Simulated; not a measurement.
**Gaps and forces of random alloy of the diamond Si-Ge line, x = 0.25 (64 atoms) up the ladder of functionals**

Wanted: a ladder of functionals for random alloy of the diamond Si-Ge line, x = 0.25 (64 atoms) at one geometry.

Program: an electronic-structure code. Level of theory: Kohn-Sham DFT, PBE, PAW (set soft_2), plane waves. Results are calculated unless marked as measured.

## (1) The structure

The cell holds 64 atoms: 48 Si and 16 Ge. Its edges and angles: a = 11.084 Å, b = 11.084 Å, c = 11.084 Å, α = 90.0°, β = 90.0°, γ = 90.0°. It derives from Si (diamond Si-Ge) and Ge, repeated 2×2×2. Diamond Si-Ge: 64 atoms, 16 of 64 Si sites given to Ge at random, cell and internal coordinates interpolated linearly between the end members (Vegard's rule); not relaxed, displaced by a Gaussian of 0.02 Å. Lattice constants are starting values near those of PBE.

Before any run, some limits are plain. The host structure and its lattice constant were typed by rule, without a check against the phase diagram. Sampling is at Γ alone, for a cell whose shortest periodic width is 11 Å.

## (2) Plane-wave single point

The first run fixes the reference, at a cutoff of 420 eV.

Input file input.yaml:

```yaml
crystal:
  lattice:
    - [11.0835, 0.0, 0.0]
    - [0.0, 11.0835, 0.0]
    - [0.0, 0.0, 11.0835]
  atoms:
    - { symbol: Si, position: [0.99925, 0.9999, 0.99615] }
    - { symbol: Ge, position: [0.12796, 0.12176, 0.12348] }
    - { symbol: Ge, position: [0.00091, 0.24775, 0.24809] }
    - { symbol: Si, position: [0.12336, 0.376, 0.37914] }
    - { symbol: Si, position: [0.25007, 0.99798, 0.25097] }
    - { symbol: Ge, position: [0.37392, 0.12497, 0.37712] }
    - { symbol: Si, position: [0.24865, 0.25002, 0.99842] }
    - { symbol: Ge, position: [0.37472, 0.37546, 0.12322] }
    - { symbol: Si, position: [0.99939, 0.99957, 0.49885] }
    - { symbol: Ge, position: [0.12286, 0.12244, 0.62472] }
    - { symbol: Si, position: [0.99951, 0.25403, 0.74561] }
    - { symbol: Si, position: [0.1252, 0.37567, 0.87745] }
    - { symbol: Si, position: [0.25091, 0.99848, 0.75] }
    - { symbol: Si, position: [0.37598, 0.12443, 0.87639] }
    - { symbol: Ge, position: [0.24663, 0.25312, 0.50265] }
    - { symbol: Ge, position: [0.37439, 0.3761, 0.62509] }
    - { symbol: Ge, position: [0.9985, 0.50016, 0.00181] }
    - { symbol: Si, position: [0.12431, 0.62432, 0.12487] }
    - { symbol: Si, position: [0.00078, 0.75231, 0.24885] }
    - { symbol: Si, position: [0.12592, 0.87539, 0.37165] }
    - { symbol: Ge, position: [0.24924, 0.49976, 0.24993] }
    - { symbol: Si, position: [0.37559, 0.62132, 0.37508] }
    - { symbol: Si, position: [0.24878, 0.7474, 0.00095] }
    - { symbol: Si, position: [0.37633, 0.87382, 0.12652] }
    - { symbol: Si, position: [0.99931, 0.50012, 0.49802] }
    - { symbol: Si, position: [0.12786, 0.6202, 0.62483] }
    - { symbol: Si, position: [0.00125, 0.74633, 0.74966] }
    - { symbol: Si, position: [0.12486, 0.87649, 0.87725] }
    - { symbol: Si, position: [0.24927, 0.4975, 0.75247] }
    - { symbol: Ge, position: [0.3772, 0.62417, 0.87563] }
    - { symbol: Si, position: [0.25069, 0.75102, 0.50037] }
    - { symbol: Si, position: [0.37754, 0.87186, 0.62688] }
    - { symbol: Ge, position: [0.50069, 0.99961, 0.00212] }
    - { symbol: Si, position: [0.62077, 0.1271, 0.1257] }
    - { symbol: Si, position: [0.49796, 0.25078, 0.24945] }
    - { symbol: Ge, position: [0.62967, 0.37831, 0.3758] }
    - { symbol: Si, position: [0.7487, 0.99895, 0.24941] }
    - { symbol: Si, position: [0.87399, 0.12337, 0.37393] }
    - { symbol: Si, position: [0.7495, 0.24907, 0.99874] }
    - { symbol: Si, position: [0.87332, 0.3796, 0.12234] }
    - { symbol: Ge, position: [0.49816, 0.00078, 0.49942] }
    - { symbol: Ge, position: [0.62576, 0.12644, 0.62728] }
    - { symbol: Si, position: [0.50136, 0.24821, 0.752] }
    - { symbol: Si, position: [0.62182, 0.37479, 0.8741] }
    - { symbol: Ge, position: [0.74809, 0.00107, 0.74967] }
    - { symbol: Ge, position: [0.87684, 0.12232, 0.87653] }
    - { symbol: Si, position: [0.7509, 0.25023, 0.49744] }
    - { symbol: Si, position: [0.87455, 0.37221, 0.62124] }
    - { symbol: Si, position: [0.50592, 0.50175, 0.00323] }
    - { symbol: Si, position: [0.62423, 0.62626, 0.12626] }
    - { symbol: Si, position: [0.50109, 0.75001, 0.24959] }
    - { symbol: Si, position: [0.62127, 0.8761, 0.37576] }
    - { symbol: Si, position: [0.75202, 0.49951, 0.25314] }
    - { symbol: Si, position: [0.87419, 0.62273, 0.37669] }
    - { symbol: Si, position: [0.74915, 0.74774, 0.00023] }
    - { symbol: Si, position: [0.87637, 0.87544, 0.1259] }
    - { symbol: Si, position: [0.50741, 0.50148, 0.50276] }
    - { symbol: Si, position: [0.62142, 0.62566, 0.6264] }
    - { symbol: Si, position: [0.49934, 0.74842, 0.75072] }
    - { symbol: Si, position: [0.62443, 0.87393, 0.87707] }
    - { symbol: Si, position: [0.75241, 0.50055, 0.74918] }
    - { symbol: Si, position: [0.87593, 0.6265, 0.87614] }
    - { symbol: Si, position: [0.74738, 0.74939, 0.50065] }
    - { symbol: Si, position: [0.87612, 0.87673, 0.62637] }
kpoints:
  mp_grid: { grid: [1, 1, 1] }
hamiltonian:
  xc: pbe
scf:
  occupations: { method: fixed }
output:
  forces: true
  stress: true
  populations: true
  dos:
    method: { smearing: { sigma: 0.08 } }
    de: 0.1
    projected: { site_lists: { Ge: [Ge], Si: [Si] } }
  eigenvalues: true
  write_density: true
  write_potential: true
  volumetric_format: npy
```

Command:

```sh
> dft run input.yaml --threads 8 --pin off --max-ram 15872MiB --backend cpu --events-out ev --progress --plain --runs-dir out
```

Numbers of over 12 decimals in the logs are rounded to 6 here.

Output:

```text
Engine: dft, x86_64-unknown-linux-gnu
Pseudopotentials: kind: paw
Pseudopotential: Si, paw, valence charge 4, recommended cutoff 420 eV (normal), Si.paw
Pseudopotential: Ge, paw, valence charge 14, recommended cutoff 420 eV (normal), Ge.paw
Functional definition: PBE
  parameter kappa = 0.804
  parameter beta = 0.066725
  exchange = pbe_x(kappa = kappa, mu = beta*pi^2/3)
  correlation = pbe_c(beta = beta)
Crystal: 64 atoms, lattice volume = 1361.541 Å³
Basis set: ecut = 420 eV, 26745 PW (Γ), exchange–correlation on 150×150×150 points (8 copies of the dense FFT grid, shifted against one another)
Bands: 272, of which v1, the nominal top of the filled ones, is band 208 counted from 1 (207 counted from 0)
Symmetry: 1 space group operations
Space group: P1 (ITA 1), of the structure as read, at distance tolerance 1.1e-4 Å
k-points: 1
Non-local potential: Si, projectors of the file, l = 0: 2, l = 1: 2, l = 2: 2
Non-local potential: Ge, projectors of the file, l = 0: 2, l = 1: 2, l = 2: 3, l = 3: 1
PAW form: soft (Blöchl's): semilocal exchange-correlation on the pseudo side does not see the compensation charge
PAW one-centre angular grid: Si, 110 points (default); XC on 64 Gauss nodes
PAW one-centre angular grid: Ge, 590 points (default); XC on 64 Gauss nodes
Initial density: superposition of atomic densities (neutral atoms: chi_scale 0, normalization atom), corrected by the library's trained network
Initial wavefunctions: pseudopotential atomic-orbital guess
Functional: x = pbe(κ = 0.804, μ = 0.219515), c = pbe(β = 0.066725)
SCF iter   1: F=—  HF=-99229.942961 eV  |F-HF|=—  |Δ(HF+E_count)|=         —  Δρ=1.88e-3  dr2=9.41e-2  ethr=1.77e-3  ⟨swp⟩=5.0  Hψ=921  notcnv=0  defer=58
preconditioner: auto → Resta (q_TF=auto, 2.239 Å⁻¹)  ε∞=5.1  [insulator: Δε(μ)=0.630 eV  Ē_g=7.948 eV  n_scr=250 (ndim 8)  ℏωp=16.1 eV  f_vac=0.000  ε∞_Penn≈5.1]
SCF iter   2: F=—  HF=-99229.923354 eV  |F-HF|=—  |Δ(HF+E_count)|=   1.96e-2  Δρ=1.13e-3  dr2=2.77e-2  ethr=2.26e-5  ⟨swp⟩=2.0  Hψ=523  notcnv=0  defer=62
SCF iter   3: F=—  HF=-99229.922362 eV  |F-HF|=—  |Δ(HF+E_count)|=   9.92e-4  Δρ=5.84e-4  dr2=5.61e-3  ethr=6.65e-6  ⟨swp⟩=2.0  Hψ=424  notcnv=0  defer=62
SCF iter   4: F=—  HF=-99229.918911 eV  |F-HF|=—  |Δ(HF+E_count)|=   3.45e-3  Δρ=1.55e-4  dr2=4.77e-4  ethr=1.35e-6  ⟨swp⟩=2.0  Hψ=424  notcnv=0  defer=62
SCF iter   5: F=—  HF=-99229.919358 eV  |F-HF|=—  |Δ(HF+E_count)|=   4.47e-4  Δρ=5.77e-5  dr2=4.60e-5  ethr=1.15e-7  ⟨swp⟩=2.0  Hψ=422  notcnv=0  defer=59
SCF iter   6: F=—  HF=-99229.918759 eV  |F-HF|=—  |Δ(HF+E_count)|=   5.99e-4  Δρ=8.86e-6  dr2=1.05e-6  ethr=1.11e-8  ⟨swp⟩=2.0  Hψ=342  notcnv=0  defer=58
SCF iter   7: F=—  HF=-99229.918761 eV  |F-HF|=—  |Δ(HF+E_count)|=   2.59e-6  Δρ=2.83e-6  dr2=1.03e-7  ethr=2.52e-10  ⟨swp⟩=2.0  Hψ=422  notcnv=0  defer=58
SCF iter   8: F=-99229.918761 eV  HF=-99229.918761 eV  |F-HF|=2.28e-9  |Δ(HF+E_count)|=   6.76e-8  Δρ=1.09e-6  dr2=1.40e-8  ethr=2.40e-11  ⟨swp⟩=26.0  Hψ=2615  notcnv=0
SCF 1 converged in 8 iterations: F = -99229.918761 eV  dr2 = 1.40e-8
  greatest PAW one-centre occupation: 0.998 electrons in one spin orbital (limit 2), on the Ge atom at site 14 (counted from 0), in its partial waves of l = 2
SCF converged after 8 iterations
Free energy (F): -99229.918761 eV
Harris-Foulkes:  -99229.918761 eV  (|F-HF|=2.28e-9)
Internal energy: -99229.918761 eV  (E = F + TS)
E sigma→0 (E₀):  -99229.918761 eV
Fermi energy:    6.640237 eV
--- Per-component energies (eV) ---
  E_band       = -2438.082666
  E_kinetic    = 3715.575379
  E_local      = -54058.227758  (includes V_loc(G=0)·N_el)
  E_nonlocal   = 7942.775226
  E_hartree    = 24190.303762
  E_xc         = -3847.392484
  E_vxc        = -3264.552891  (∫ρ·V_xc dr)
  E_paw        = -56946.052239  (= ΣΔE_a)
  E_vpaw       = -5154.262327  (= ΣTr[D̂ρ^β])
  E_aug_tail   = 0.004384  (compensation charges beyond the density's cutoff)
  E_ewald      = -20226.905030
  E_smearing   = -0.000000  (= −TS)
  E_closure    = 0.000000  (closes the sum)
  Σ components = -99229.918761   (vs F -99229.918761, Δ=0.00e0)
--- Forces (eV/Å), atoms counted from 1 ---
  atom   1  Si     0.27824789    -0.64283203     0.73062760
  atom   2  Ge    -0.03711707    -0.15986117    -0.28216011
  atom   3  Ge    -0.37467123     0.62168719     0.27646037
  atom   4  Si    -0.26202210     0.07704083    -0.56067105
  atom   5  Si     0.34786142    -0.29484730    -0.15421429
  atom   6  Ge    -0.33958028     0.37413749    -0.69107088
  atom   7  Si     0.29601884    -0.11806707    -0.35948523
  atom   8  Ge     0.26689182    -0.18446701    -0.26197888
  atom   9  Si    -0.23536882    -0.37110933    -0.35672337
  atom  10  Ge    -0.05028487    -0.01722896     0.36345064
  atom  11  Si     0.08277676    -0.13251707     0.67809044
  atom  12  Si    -0.11900775    -0.32832169    -0.55256935
  atom  13  Si     0.24085257    -0.17661937     0.32213110
  atom  14  Si    -0.35321013     0.16652768    -0.38542354
[...]
atom  63  Si     0.12691202     0.21820529     0.07845047
  atom  64  Si     0.05546395    -0.66438039    -0.38178678
  max |Σ_I F_I| component: 8.92e-6 eV/Å
--- Stress (GPa, compression-positive) ---
        0.311719      -0.166213       0.054400
       -0.166213       0.315600       0.007744
        0.054400       0.007744       0.318164
  P = ⅓ Tr σ = 0.3152 GPa (3.152 kbar)
--- Band table (eV) ---
  k-point 0: bands = ["-17.8693", "-17.8556", "-17.8146", "-17.8111", [... 256 levels ...], "10.9247", "10.9564", "10.9655", "10.9836", "11.0094", "11.0186", "11.1318", "11.1539", "11.1641", "11.1751", "11.1912", "11.1945"]
--- Löwdin populations: 64 sites ---
  site symbol       q [e]
     0     Si      3.9180
     1     Ge     14.0280
     2     Ge     14.0338
[...]
63     Si      3.9506
  spilling = 0.004887 (of n_electrons = 416.000000)
```

Run time: 7.1 s. Hardware: 8 threads of AMD EPYC 7B13 (Zen 3), shared host; peak memory 1.5 GiB.

The run gave:

```
free energy                                      : -99229.9188 eV
free energy per atom                             : -1550.4675 eV/atom
SCF cycles                                       : 8
pressure                                         : 0.3152 GPa
r.m.s. force component                           : 0.3637 eV/Å
longest force                                    : 1.077 eV/Å
Fermi energy                                     : 6.64 eV
gap (highest filled to lowest empty level) : 0.6161 eV
spilling of the projection                       : 0.004887
```

The r.m.s. force component of 0.36 eV/Å and the pressure of 0.32 GPa set the scale for the differences below.

## (3) Functional HSE06

HSE06 mixes in a quarter of exact exchange at short range, which counters self-interaction, at a higher cost.

This step: Kohn-Sham DFT, HSE06, PAW (set soft_2), plane waves.

input.yaml: that of step 2 with these lines changed.

```diff
@@ -10,3 +10,3 @@
 hamiltonian:
-  xc: pbe
+  xc: hse06
 scf:
@@ -22,4 +22 @@
   eigenvalues: true
-  write_density: true
-  write_potential: true
-  volumetric_format: npy
```

Output:

```text
Warning: output.stress: scf.convergence.dr2_threshold = 1e-7 eV (the SCF's general default) is looser than the 1.6e-9 eV advised for a printed stress (1e-10 eV for each atom of the cell: 64, of which 16 are counted). What an SCF threshold leaves in a stress goes as its square root, and in the free energy as the threshold itself, and one threshold admits the most on a small cell: [...]
Warning: output.stress: scf.exx.energy_threshold = 1e-6 eV is looser than the 1.6e-7 eV advised for a stress under a hybrid functional (1e-8 eV for each atom of the cell: 64, of which 16 are counted). Every SCF of the exchange loop can meet its threshold on dr2 while the loop round them stops early: [...]
exact exchange: scf.exx.singularity resolves to wigner_seitz, which cuts the screened interaction at the faces of the exchange supercell's Wigner-Seitz cell, so that each pair interacts once, at the shortest of its separations (the periodic images that this leaves out come, [...]
[...]
davidson cushion auto → on  (no smearing: the cushion is to keep the highest requested band from converging to the state above it; pin scf.eigensolver.cushion to override)
Crystal: 64 atoms, lattice volume = 1361.541 Å³
Basis set: ecut = 420 eV, 26745 PW (Γ), exchange–correlation on 150×150×150 points (8 copies of the dense FFT grid, shifted against one another)
Bands: 272, of which v1, the nominal top of the filled ones, is band 208 counted from 1 (207 counted from 0)
Symmetry: 1 space group operations
[...]
k-points: 1
[...]
SCF iter   1: F=—  HF=-99229.788494 eV  |F-HF|=—  |Δ(HF+E_count)|=         —  Δρ=1.63e-3  dr2=7.95e-2  ethr=1.77e-3  ⟨swp⟩=18.0  Hψ=1497  notcnv=0
[...]
iter 5 solved again at ethr=9.11e-8 eV; its pass at ethr=2.10e-6 eV (dr2=3.79e-4 eV) is discarded
SCF iter   5: F=—  HF=-99229.805361 eV  |F-HF|=—  |Δ(HF+E_count)|=   1.13e-3  Δρ=9.55e-5  dr2=3.30e-4  ethr=9.11e-8  ⟨swp⟩=6.0  Hψ=1507  notcnv=0
eigensolver tolerance schedule: the retry pair's looser diagonalisation over-reported the residual by 0.15 of it (diagonalisation noise at 0.16 of the residual, at the tolerance the schedule requests for it); recorded, not acted on — ethr = c·dr2/N_el stays at c = 1.0e-1
SCF iter   6: F=—  HF=-99229.805368 eV  |F-HF|=—  |Δ(HF+E_count)|=   7.18e-6  Δρ=5.36e-5  dr2=7.40e-5  ethr=7.92e-8  ⟨swp⟩=4.0  Hψ=683  notcnv=0
[...]
SCF iter   8: F=-99229.805390 eV  HF=-99229.805388 eV  |F-HF|=1.86e-6  |Δ(HF+E_count)|=   4.62e-6  Δρ=1.59e-5  dr2=4.24e-6  ethr=1.03e-8  ⟨swp⟩=3.0  Hψ=660  notcnv=0
SCF 1 stopped early in 8 iterations: F = -99229.805390 eV  dr2 = 4.24e-6
[...]
Exchange kernel: α = 0.2500, screened, ω = 0.2079 Å⁻¹, Wigner–Seitz truncation, v(0) = 951.1248 eV·Å³, q-mesh 1×1×1, nearest image of the exchange supercell L = 11.08 Å, pair-density grid 48×48×48, without the augmentation charges, whose exchange is taken in its separable form (sized by the pseudopotential files, [...]
Frozen-core exchange: fock
SCF iter   1: F=—  HF=-99267.855809 eV  |F-HF|=—  |Δ(HF+E_count)|=         —  Δρ=6.71e-3  dr2=2.73e-1  ethr=1.02e-8  ⟨swp⟩=11.0  Hψ=2119  notcnv=0
[...]
SCF iter   8: F=—  HF=-99267.809942 eV  |F-HF|=—  |Δ(HF+E_count)|=   3.33e-4  Δρ=5.47e-5  dr2=1.13e-4  ethr=1.02e-8  ⟨swp⟩=5.0  Hψ=931  notcnv=0
SCF iter   9: F=-99267.809907 eV  HF=-99267.809925 eV  |F-HF|=1.79e-5  |Δ(HF+E_count)|=   1.68e-5  Δρ=1.97e-5  dr2=4.97e-5  ethr=1.02e-8  ⟨swp⟩=4.0  Hψ=709  notcnv=0
SCF 2 stopped early in 9 iterations: F = -99267.809907 eV  dr2 = 4.97e-5
  Residual-converged pass: ⟨swp⟩=4.0  Hψ=793  notcnv=0  max |occ|·‖R‖ = 6.3e-6 eV (tolerance 6.7e-6 eV)  dr2=4.97e-5  dr2_onsite=1.83e-7  max |Δocc| = 0.0e0
hybrid outer 1: dexx = +1.754e-1 eV, tail = 3.18e-4 eV
[...]
Frozen-core exchange: fock
SCF iter   1: F=—  HF=-99267.811440 eV  |F-HF|=—  |Δ(HF+E_count)|=         —  Δρ=3.80e-5  dr2=1.76e-5  ethr=3.82e-7  ⟨swp⟩=3.0  Hψ=642  notcnv=0
[...]
SCF iter   6: F=—  HF=-99267.811447 eV  |F-HF|=—  |Δ(HF+E_count)|=   1.71e-7  Δρ=9.71e-7  dr2=2.50e-8  ethr=3.98e-12  ⟨swp⟩=6.0  Hψ=1051  notcnv=0  defer=18
SCF iter   7: F=-99267.811447 eV  HF=-99267.811447 eV  |F-HF|=4.53e-9  |Δ(HF+E_count)|=   9.62e-9  Δρ=2.61e-7  dr2=3.49e-9  ethr=3.98e-12  ⟨swp⟩=4.0  Hψ=808  notcnv=0
SCF 3 converged in 7 iterations: F = -99267.811447 eV  dr2 = 3.49e-9
[...]
hybrid outer 2: dexx = +7.316e-6 eV, tail = 5.72e-8 eV, Δε = 2.56e-3 eV (about 4.53e-5 eV left of the loop's levels), ΔF = 4.89e-3 eV/Å (tail 3.65e-4)
hybrid SCF converged: 2 outer / 16 inner (+8 warm-up), last move |dexx| = 7.32e-6 eV, tail = 5.72e-8 eV
Stability not checked: this state was not tested for a lower state beside it, because the functional holds exact exchange (a hybrid, or Hartree-Fock), whose exchange loop this test does not read (fock_operator; see scf.lower_state_search)
Free energy (F): -99267.811448 eV
Frozen-core exchange: fock
[...]
Internal energy: -99267.811448 eV  (E = F + TS)
E sigma→0 (E₀):  -99267.811448 eV
Fermi energy:    6.271330 eV
[...]
Σ components = -99267.811448   (vs F -99267.811448, Δ=1.46e-11)
--- Forces (eV/Å), atoms counted from 1 ---
  atom   1  Si     0.29134480    -0.62272329     0.77592450
  atom   2  Ge    -0.07441595    -0.12518299    -0.26913151
  atom   3  Ge    -0.36880648     0.62656289     0.27084300
  atom   4  Si    -0.23960538     0.04888160    -0.62370961
[...]
atom  64  Si     0.02526619    -0.67993834    -0.38019889
  max |Σ_I F_I| component: 1.33e-4 eV/Å
--- Stress (GPa, compression-positive) ---
       -1.532949      -0.170617       0.052712
       -0.170617      -1.528990       0.010964
        0.052712       0.010964      -1.527554
  P = ⅓ Tr σ = -1.5298 GPa (-15.298 kbar)
--- Band table (eV) ---
[...]
--- Löwdin populations: 64 sites ---
  site symbol       q [e]
     0     Si      3.9194
     1     Ge     14.0236
     2     Ge     14.0301
[...]
63     Si      3.9496
  spilling = 0.005169 (of n_electrons = 416.000000)
```

Wall time 94 s (8 threads); peak memory 3.4 GiB; 11 min of CPU time.

The program notes that the exchange threshold is loose for the stress and the SCF threshold is loose for the stress.

Forces differ from the reference by 25 meV/Å r.m.s., 6.8 % of their size; the pressure by -1.8 GPa and the gap by +0.62 eV. It took 94 s and 24 cycles; the reference's time can't be set against it, since the two runs asked for unlike analyses.

Read from the output:

- free energy: -99267.8114 eV
- free energy per atom: -1551.0596 eV/atom
- SCF cycles: 24
- pressure: -1.53 GPa
- r.m.s. force component: 0.3734 eV/Å
- longest force: 1.117 eV/Å
- Fermi energy: 6.271 eV
- gap (highest filled to lowest empty level): 1.235 eV
- spilling of the projection: 0.005169

Length of the force by element:

```tsv
element	coordination	atoms	mean length of the force (eV/Å)	spread	least	most
Ge	all	16	0.617	0.253	0.255	1.06
Si	all	48	0.602	0.217	0.203	1.12
```

Löwdin charges by element (they lack the spilled electrons, 0.034 e an atom on average):

```tsv
element	coordination	atoms	mean charge (e)	spread	least	most
Ge	all	16	-0.0218	0.0169	-0.0455	0.0126
Si	all	48	0.0521	0.0178	0.0267	0.0875
```

Charge against the make-up of the first shell:

```tsv
Si neighbours of Ge	atoms	mean charge (e)
1	1	0.013
2	4	-0.002
3	7	-0.026
4	4	-0.042
```

Density of states as counts of states in windows of 1 eV (from the Fermi level), total and the larger projections:

```tsv
from (eV)	to (eV)	total	Si p	Ge p	Si s	Ge s
-14	-13	2.0	0.0	0.0	1.2	0.7
-13	-12	10.3	1.9	0.7	4.3	3.2
-12	-11	17.6	3.6	1.4	7.5	5.0
-11	-10	16.2	3.2	1.1	10.5	1.3
-10	-9	4.4	1.2	0.5	1.2	1.5
-9	-8	31.6	9.1	3.0	15.6	3.8
-8	-7	8.0	4.2	1.5	1.9	0.4
-7	-6	23.0	9.4	3.0	8.1	2.3
-6	-5	1.0	0.4	0.1	0.4	0.0
-5	-4	37.3	24.4	8.1	3.4	1.2
-4	-3	34.4	24.0	7.7	2.1	0.4
-3	-2	17.6	13.3	4.1	0.0	0.0
-2	-1	46.6	34.1	12.0	0.0	0.0
-1	0	3.3	2.3	0.9	0.0	0.0
0	1	2.7	1.8	0.7	0.0	0.0
1	2	31.8	13.1	3.8	8.6	3.1
2	3	8.1	3.9	0.9	1.4	0.9
3	4	36.0	15.5	4.6	6.6	1.5
4	5	19.2	10.5	3.2	0.2	0.0
```

The curve was stored every 0.10 eV, coarse against its broadening of 0.08 eV, so these counts are rough.

With fixed occupations the program's Fermi level is the highest filled level; weight inside the gap is the broadening of levels at its edges.

The stored curve holds about 256 of the 416 electrons; the rest, give or take the few that broadening carries across the Fermi level, lie in deeper levels below its range.

The levels nearest the highest filled one (over half full), pooled over k-points and spins:

```tsv
level less the highest filled one (eV)	occupation
-1.32	2
-1.30	2
-1.28	2
-0.0676	2
-0.0308	2
0	2
1.23	0
1.29	0
1.29	0
1.32	0
1.33	0
1.36	0
```

(Part 1 of 3 ends here.)

[Logs are printed without paths, hosts, clocks, repeated set-up lines and the standing remarks that a program may print on its own settings, such as how far it seeks lower states.]

[Hosts, paths, dates, database ids (printed as entryN), source tags and the programs' standing remarks are cut or masked in the printed files.]
